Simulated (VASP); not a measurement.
# Diamond under biaxial (001) strain: shear deformation potential, valley splitting and electron shares of the cube-axis valleys

## Problem

Diamond has an indirect gap. Its conduction minima lie on the Δ lines, the six directions from Γ to the X points. A stressed (001) film no longer has six equal valleys, and since each valley is heavy along its own axis and light across it, the electron shares affect the conductivity along and across the film.

Six computed cells, with in-plane strains from −1.5 % to 1.5 %, give the valley energies for a fit. A seventh, at 2 %, is withheld: its strains are known, but its band energies are kept for the test. The strain along the normal follows from relaxation. Tensile strain and stress are positive.

| quantity | symbol | value | unit | origin |
| --- | --- | --- | --- | --- |
| strain along the normal [001] of the case to be predicted | $\varepsilon_\perp^*$ | −0.5330 | % | computed [1] |
| imposed in-plane strain of the case to be predicted | $\varepsilon_\parallel^*$ | 2 | % | imposed in the run |
| mean in-plane stress, tension positive | $\sigma^*$ | 22.5 | GPa | computed [1] |
| temperature | $T$ | 300 | K | chosen condition |
| process stress of the same kind, tension positive | $\sigma_c$ | −1.5 | GPa | chosen condition |

[1] Computed: VASP 6.6.1, plane waves and PAW, LDA, atoms relaxed at each strain.

Constants: $k_B$ = 8.6173×10⁻⁵ eV/K.

(a) Derive the splitting between the valleys on z, the film normal, and those on x and y. Obtain the shear deformation potential $\Xi_u$ from the series.

(b) Predict the splitting of the withheld case, first with a constant $\Xi_u$, then with its drift with strain.

(c) Find the share of the electrons in the z valleys under the process stress $\sigma_c$ at 300 K, and the change in the effective density of states.

## How strain moves a valley

To first order, the energy of a valley is linear in the strain tensor, $\Delta E=\sum_{ij}D_{ij}\varepsilon_{ij}$. The valley has a fourfold axis $\hat a$, so the symmetric tensor $D$ can contain only the unit tensor and $\hat a\hat a$. This gives the form of Herring and Vogt:

$$\Delta E_i=\Xi_d\,\mathrm{Tr}\,\varepsilon+\Xi_u\,\hat a_i\cdot\varepsilon\cdot\hat a_i .$$

For strain $\varepsilon_\perp$ along the normal $\hat n$ and $\varepsilon_\parallel$ across it,

$$\varepsilon=\varepsilon_\parallel\mathbf 1+(\varepsilon_\perp-\varepsilon_\parallel)\hat n\hat n,\qquad
\hat a\cdot\varepsilon\cdot\hat a=\varepsilon_\parallel+(\varepsilon_\perp-\varepsilon_\parallel)(\hat a\cdot\hat n)^2 .$$

With $\hat n=[001]$, $(\hat a\cdot\hat n)^2$ is 1 for z and 0 for x and y. The projections are therefore $\varepsilon_\perp$ and $\varepsilon_\parallel$. The trace term is common to all valleys, as is the valence top from which the energies are counted, and both cancel in the difference:

$$S=E(z)-E(x)=\Xi_u\,\delta,\qquad \delta=\varepsilon_\perp-\varepsilon_\parallel .$$

## The deformation potential from the series

The energies were computed with the TB-mBJ potential on cells relaxed with LDA. Each valley energy is the minimum of a parabola through the three lowest of six points on the outer part of the line from Γ to X.

Biaxial (001) series: valley energies above the valence top at Γ; δ = ε⊥ − ε∥; S = E(z) − E(x) (computed: VASP 6.6.1, plane waves and PAW, TB-mBJ potential, no spin-orbit coupling, on cells and atoms relaxed with LDA; strains from the relaxation):

| ε∥ (%) | ε⊥ (%) | E(z) (eV) | E(x) (eV) | δ (%) | S (eV) | δ² | δ·S |
| --- | --- | --- | --- | --- | --- | --- | --- |
| −1.5 | 0.416 | 5.2433 | 4.7723 | 1.916 | 0.4710 | 3.671 | 0.9024 |
| −1.0 | 0.278 | 5.1589 | 4.8463 | 1.278 | 0.3126 | 1.633 | 0.3995 |
| −0.5 | 0.140 | 5.0736 | 4.9190 | 0.640 | 0.1546 | 0.410 | 0.0989 |
| 0.5 | −0.132 | 4.8038 | 4.9564 | −0.632 | −0.1526 | 0.399 | 0.0964 |
| 1.0 | −0.267 | 4.6198 | 4.9223 | −1.267 | −0.3025 | 1.605 | 0.3833 |
| 1.5 | −0.400 | 4.4396 | 4.8898 | −1.900 | −0.4502 | 3.610 | 0.8554 |
| sum |  |  |  |  |  | 11.328 | 2.7359 |

Minimising $\sum(S-k\delta)^2$ with respect to $k$ gives $\sum\delta(S-k\delta)=0$, hence

$$k=\frac{\sum\delta S}{\sum\delta^2}=\frac{2.7359}{11.328}=0.2415\ \text{eV per \%}.$$

A term $b\delta^2$ in $S$ would add $b\sum\delta^3/\sum\delta^2$ to this slope. The rows come in pairs of nearly opposite $\delta$, so that contribution almost vanishes. Since 1 % is 0.01,

$$\Xi_u=100\times0.2415=24.15\ \text{eV}.$$

## The withheld case

The shear measure and the first-order splitting are

$$\delta^*=-0.5330-2.000=-2.533\ \%,$$

$$S^*=\Xi_u\delta^*=\frac{24.15\times(-2.533)}{100}=-0.6117\ \text{eV}.$$

The z valleys are the lower ones under in-plane tension.

This case lies beyond the fitted range, so the second-order term matters. With $S=\Xi_u\delta+b\delta^2$, the ratio $S/\delta$ is a straight line in $\delta$. The rows at −1.0 % and 1.0 % give two points on it:

$$\Xi_u^{(c)}=100\times\frac{0.3126}{1.278}=24.46\ \text{eV},\qquad
\Xi_u^{(t)}=100\times\frac{-0.3025}{-1.267}=23.88\ \text{eV}.$$

Carried on to $\delta^*$, the line gives

$$\Xi_u(\delta^*)=23.88+0.5800\times\frac{-1.266}{2.545}=23.59\ \text{eV},$$

$$S^{*(2)}=\frac{23.59\times(-2.533)}{100}=-0.5975\ \text{eV}.$$

The innermost rows show how finely the drift is resolved. Their ratios are $0.1546/0.640=0.2416$ and $0.1526/0.632=0.2415$ eV per %, practically equal, where the line asks for a difference of about 1 %. This corresponds to a scatter of roughly 1 meV in each splitting. An error of 1 meV in the row at 1.0 % grows to about 3 meV at $\delta^*$, because the shear measure doubles and the extrapolation gives that row a weight of about 1.5.

## From stress to splitting

The rows on either side of rest link shear measure and stress.

Rows of the tested kind either side of rest (computed: VASP 6.6.1, plane waves and PAW, LDA, atoms relaxed at each strain):

| imposed strain (%) | δ (%) | σ (GPa, tension +) |
| --- | --- | --- |
| −1.0 | 1.278 | −12.579 |
| 1.0 | −1.267 | 11.697 |

The central difference removes the second-order part of the elastic response. The factor 10 turns eV times per cent into meV:

$$\frac{\mathrm dS}{\mathrm d\sigma}=10\times24.15\times\frac{-1.267-1.278}{11.697+12.579}
=10\times24.15\times\frac{-2.545}{24.28}=-25.3\ \text{meV/GPa}.$$

For the process stress, a compression of 1.5 GPa,

$$S_c=\frac{-25.3\times(-1.500)}{1000}=0.0380\ \text{eV}.$$

The linear slope is adequate here: this stress is small beside the 22.5 GPa of the withheld case and lies well inside the range of the series.

## Sharing out the electrons

For Boltzmann statistics and a parabolic valley with density-of-states mass $m$, the electron density in valley $i$, spin included, is

$$n_i=\frac{1}{2\pi^2}\left(\frac{2m}{\hbar^2}\right)^{3/2}\int_{E_i}^{\infty}\sqrt{E-E_i}\;e^{-(E-\mu)/k_BT}\,\mathrm dE .$$

The substitution $u=(E-E_i)/k_BT$ leaves $\int_0^\infty\sqrt u\,e^{-u}\,\mathrm du=\sqrt\pi/2$, so

$$n_i=2\left(\frac{mk_BT}{2\pi\hbar^2}\right)^{3/2}e^{-(E_i-\mu)/k_BT}.$$

With equal masses, the prefactor is common to all valleys. There are two valleys on z and four on x and y, a ratio of 1 to 2:

$$f=\frac{e^{-S_c/k_BT}}{e^{-S_c/k_BT}+2},\qquad
\frac{N_c'}{N_c}=\frac{e^{-S_c/k_BT}+2}{3},$$

where $N_c'$ is counted from the lower set, x and y. In numbers,

$$k_BT=8.6173\times10^{-5}\times300=0.02585\ \text{eV},$$

$$e^{-S_c/k_BT}=\exp\left(-\frac{0.0380}{0.02585}\right)=0.2299,$$

$$f=\frac{0.2299}{0.2299+2}=0.103,\qquad
\frac{N_c'}{N_c}=\frac{0.2299+2}{3}=0.743 .$$

Without strain the z valleys hold a third of the electrons; under this compression they hold about a tenth. The rest sit in valleys that are light along the film normal, which favours conduction through the film.

| step | symbol | value | unit |
| --- | --- | --- | --- |
| slope of the splitting against δ | $k$ | 0.2415 | eV per % |
| shear deformation potential | $\Xi_u$ | 24.15 | eV |
| the same from the row at ε∥ = −1.0 % alone | $\Xi_u^{(c)}$ | 24.46 | eV |
| and from the row at ε∥ = 1.0 % alone | $\Xi_u^{(t)}$ | 23.88 | eV |
| shear measure of the case to be predicted, strain along the normal or axis less strain across it | $\delta^*$ | −2.533 | % |
| predicted splitting E(z) − E(x) | $S^*$ | −0.6117 | eV |
| splitting for each GPa of in-plane stress, near rest | $\mathrm dS/\mathrm d\sigma$ | −25.3 | meV/GPa |
| Ξ_u carried along the line through the two single-row values to δ* | $\Xi_u(\delta^*)$ | 23.59 | eV |
| splitting with this drift (second order in δ) | $S^{*(2)}$ | −0.5975 | eV |
| thermal energy | $k_BT$ | 0.02585 | eV |
| splitting under the chosen stress | $S_c$ | 0.0380 | eV |
| Boltzmann factor of the first set against the second | $e^{-S_c/k_BT}$ | 0.2299 | – |
| share of the electrons in the z set (a third without strain) | $f$ | 0.103 | – |
| effective density of states counted from the lower set, over the unstrained value | $N_c'/N_c$ | 0.743 | – |

## Test against the full calculation

| quantity | this estimate | held against | unit | estimate less reference |
| --- | --- | --- | --- | --- |
| valley splitting E(z) − E(x), biaxial strain in the (001) plane, imposed strain 2.0 % | −0.6117 | −0.5959 (a) | eV | −0.016 (−2.7 %) |
| the same, with the drift of Ξ_u | −0.5975 | −0.5959 (a) | eV | −0.0016 (−0.3 %) |

(a) Full calculation of the withheld case: VASP 6.6.1, plane waves and PAW, TB-mBJ potential, no spin-orbit coupling, on cells and atoms relaxed with LDA.

The reference is a computed splitting at the same TB-mBJ level, so it tests the strain law and not the potential. The constant $\Xi_u$ makes the splitting too large in magnitude by 0.016 eV, or 2.7 %. The drift, found without the withheld band energies, removes nearly all of this, which shows the second-order term to be the main cause. The remaining 0.0016 eV lies within the scatter estimated above and counts as agreement.

## What limits the accuracy

For real diamond the limiting input is $\Xi_u$ itself. TB-mBJ is a model potential aimed at gaps, which does not guarantee their response to strain, and it was applied to LDA cells because it gives no forces. The splitting is proportional to $\Xi_u$. For the share, differentiating $\ln f$ gives

$$\frac{\mathrm d\ln f}{\mathrm d\ln\Xi_u}=-(1-f)\frac{S_c}{k_BT}\approx-1.3 .$$

If $\Xi_u$ were 10 % too large, a rough allowance, the true share would be near 0.12 instead of 0.10. A relative error in the LDA elastic response acts on the share in the same way, through $S_c$.

The population formula fails in a degenerate channel, where the Fermi level, not $k_BT$, sets the scale for repopulation. The strain law also leaves out shear within the (001) plane referred to the cube axes, which couples the two conduction bands that meet at X; the biaxial strain treated here has no such component.

Wall times in the study that this comes from, which may hold more runs than are used here (VASP, C, 2 atoms, cutoff 600 eV), on shared hosts:

| run | level | k-mesh | hardware | runs | wall time |
| --- | --- | --- | --- | --- | --- |
| cell relaxation | LDA | 14×14×14 | 8 MPI ranks of Intel Xeon 6975P-C (Granite Rapids) | 2 | 1.6 to 2.4 s each |
| relaxation of atoms | LDA | 14×14×14 | 2 MPI ranks of Intel Xeon 6975P-C (Granite Rapids) | 16 | 2.8 to 6.4 s each |
| SCF and bands | TB-mBJ | 11×11×11 | 2 MPI ranks of Intel Xeon 6975P-C (Granite Rapids) | 8 | 10 to 12 s each |
| SCF and bands | r2SCAN | 11×11×11 | 2 MPI ranks of Intel Xeon 6975P-C (Granite Rapids) | 8 | 12 to 14 s each |
